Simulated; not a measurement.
# Changed inputs in constrained RPA: MnS2 (1H sheet), part 2 of 2

Aim: hold the target of a cRPA run on MnS2 (1H sheet) and move one thing at a time.

Constrained RPA on LDA, plane waves, PAW.

So far. Step 2 (Base: Mn d + anion p, bands v8 to c3, 6×6×1 mesh …): On the Mn d shell, screening brings the on-site interaction from 20.6 eV down to U = 8.45 eV. Step 3 (Changed: accuracy high): On the Mn d shell, screening brings the on-site interaction from 20.6 eV down to U = 8.46 eV.

### Step 6. Changed: strain -1.5%

The cell differs from the one that the last finished run ended in (a 3.030 → 2.984 Å, b 3.030 → 2.984 Å).

input.yaml reads:

```yaml
crystal:
  lattice:
    - [-2.5843608707, 1.4920814475, 0.0]
    - [0.0, -2.984162895, 0.0]
    - [0.0, 0.0, 30.0017365]
  atoms:
    - { symbol: Mn, position: [0.0, 0.0, 0.3131624804] }
    - { symbol: S, position: [0.3333333333, 0.6666666667, 0.3587671398] }
    - { symbol: S, position: [0.3333333333, 0.6666666667, 0.2675578209] }
  periodic: [true, true, false]
kpoints:
  mp_grid: { grid: [12, 12, 1] }
hamiltonian:
  xc: lda
scf:
  occupations: { method: gaussian, width: 0.08 }
  n_extra_bands: 19
  max_iter: 150
  lower_state_search: "off"
output:
  crpa:
    kmesh: [6, 6, 1]
    target_bands: [v8, c3]
    projections: [{ species: Mn, l: d, shell: 3 }, { species: S, l: p, shell: 3 }]
  local_orbitals:
    kmesh: [12, 12, 1]
    orbitals: [{ species: Mn, l: d, shell: 3 }, { species: S, l: p, shell: 3 }]
    window: { bands: [v8, c3] }
    seedname: lo
```

Started as:

```bash
dft run input.yaml --threads 4 --pin off --max-ram 14745MiB --backend cpu --events-out ev --progress --plain --runs-dir out
```

Numbers of over 12 decimals in the logs are rounded to 6 here.

What it wrote:

```text
[...]
Crystal: 3 atoms, lattice volume = 231.378 Å³
Basis set: ecut = 420 eV, 4385 PW (Γ)
Bands: 33, of which v1, the nominal top of the filled ones, is band 14 counted from 1 (13 counted from 0)
Symmetry: 12 space group operations
[...]
k-points: 19 of 144 (time reversal used)
[...]
screened: U = 6.7276 eV, U' = 5.7908 eV, J = 0.4711 eV
      screened, to within: U = 1.5e-2 eV, U' = 1.5e-2 eV, J = 6.7e-4 eV
      bare: V = 12.6634 eV, V' = 11.2667 eV, J = 0.7018 eV
    Site 2, 3P, 3 of 3 p orbitals (Wannier functions 9, 10, 11; wannier90's mr 1, 2, 3):
      screened: U = 6.7276 eV, U' = 5.7908 eV, J = 0.4711 eV
      screened, to within: U = 1.5e-2 eV, U' = 1.5e-2 eV, J = 6.7e-4 eV
      bare: V = 12.6634 eV, V' = 11.2667 eV, J = 0.7018 eV
[...]
[key lines of the parts left out:]
SCF converged after 8 iterations
Free energy (F): -5581.862531 eV
Fermi energy:    -4.973962 eV
```

The job ended after 10 min (4 threads of Arm Neoverse V1, shared host; peak memory 1.8 GiB).

This step gave:

```
U                                                 : 8.335 eV
U prime (inter-orbital)                           : 7.204 eV
J                                                 : 0.5642 eV
bare V                                            : 20.47 eV
bare J                                            : 0.6959 eV
stated bound on U                                 : 0.01812 eV
U over bare V                                     : 0.4072
electrons in the window                           : 15.00
head of the constrained inverse dielectric matrix : 0.8173
least eigenvalue of the projection's overlap      : 0.7375
target functions                                  : 11
bands in the sums                                 : 34
r.m.s. miss of the model bands                    : 4.53e-4 eV
width of the target bands                         : 10.60 eV
weight of the projected orbitals in the window    : 0.9460
```

On the Mn d shell, screening brings the on-site interaction from 20.5 eV down to U = 8.33 eV.

### Step 7. Changed: strain +1.5%

The cell differs from the one that the last finished run ended in (a 2.984 → 3.075 Å, b 2.984 → 3.075 Å).

Changes to input.yaml since step 6:

```diff
@@ -2,4 +2,4 @@
   lattice:
-    - [-2.5843608707, 1.4920814475, 0.0]
-    - [0.0, -2.984162895, 0.0]
+    - [-2.6630723693, 1.5375255525, 0.0]
+    - [0.0, -3.075051105, 0.0]
     - [0.0, 0.0, 30.0017365]
```

What it wrote:

```text
[...]
Crystal: 3 atoms, lattice volume = 245.687 Å³
Basis set: ecut = 420 eV, 4793 PW (Γ)
Bands: 33, of which v1, the nominal top of the filled ones, is band 14 counted from 1 (13 counted from 0)
Symmetry: 12 space group operations
[...]
k-points: 19 of 144 (time reversal used)
[...]
screened: U = 6.7675 eV, U' = 5.8325 eV, J = 0.4686 eV
      screened, to within: U = 1.7e-2 eV, U' = 1.7e-2 eV, J = 7.0e-4 eV
      bare: V = 12.6143 eV, V' = 11.2225 eV, J = 0.6960 eV
    Site 2, 3P, 3 of 3 p orbitals (Wannier functions 9, 10, 11; wannier90's mr 1, 2, 3):
      screened: U = 6.7675 eV, U' = 5.8325 eV, J = 0.4686 eV
      screened, to within: U = 1.7e-2 eV, U' = 1.7e-2 eV, J = 7.0e-4 eV
      bare: V = 12.6143 eV, V' = 11.2225 eV, J = 0.6960 eV
[...]
[key lines of the parts left out:]
SCF converged after 8 iterations
Free energy (F): -5581.862802 eV
Fermi energy:    -5.202229 eV
```

It took 11 min on 4 threads; peak memory 1.9 GiB.

Numbers from this step:

```
U                                                 : 8.568 eV
U prime (inter-orbital)                           : 7.418 eV
J                                                 : 0.5731 eV
bare V                                            : 20.67 eV
bare J                                            : 0.7047 eV
stated bound on U                                 : 0.02145 eV
U over bare V                                     : 0.4145
electrons in the window                           : 15.00
head of the constrained inverse dielectric matrix : 0.8219
least eigenvalue of the projection's overlap      : 0.7434
target functions                                  : 11
bands in the sums                                 : 34
r.m.s. miss of the model bands                    : 2.66e-4 eV
width of the target bands                         : 9.828 eV
weight of the projected orbitals in the window    : 0.9494
```

On the Mn d shell, screening brings the on-site interaction from 20.7 eV down to U = 8.57 eV.

### Step 8. Side by side

Times are wall times on 4 threads of Arm Neoverse V1, shared host, good to a factor of about two.

| run | bare V (eV) | U (eV) | J (eV) | bound on U (eV) | width (eV) | time |
| --- | --- | --- | --- | --- | --- | --- |
| target window | 20.57 | 8.452 | 0.569 | 0.0207 | 10.20 | 10 min |
| accuracy high | 20.57 | 8.457 | 0.569 | 0.0025 | 10.20 | 13 min |
| strain -1.5% | 20.47 | 8.335 | 0.564 | 0.0181 | 10.60 | 10 min |
| strain +1.5% | 20.67 | 8.568 | 0.573 | 0.0215 | 9.83 | 11 min |

### Step 9. Results

```
target window : U 8.45 eV, J 0.57 eV
accuracy high : U 8.46 eV, J 0.57 eV
strain -1.5%  : U 8.33 eV, J 0.56 eV
strain +1.5%  : U 8.57 eV, J 0.57 eV
```

What this shows: Accuracy high moves U by +0.004 eV (within the solver's bounds, for the mean over orbitals). Strain -1.5% moves U by −0.12 eV. Strain +1.5% moves U by +0.12 eV. The printed bound covers the solver alone, not the mesh, and no denser mesh than the base was run. The parent state is non-magnetic and the interaction static (zero frequency); U depends on the window and the orbitals, so it belongs to this model alone. A window that holds the anion p bands defines a model with explicit ligands; its U belongs to that model and is not the U of DFT+U.

[Paths, hosts, dates, memory and timing lines, banners, echoed tables and standing remarks are left out of the program output.]

[Logs are printed without paths, hosts, clocks, repeated set-up lines and the standing remarks that a program may print on its own settings, such as how far it seeks lower states.]

[Runs of the session that timed out or met a known fault of the program may be left out.]

[Hosts, paths, dates, database ids (printed as entryN), source tags and the programs' standing remarks are cut or masked in the printed files.]
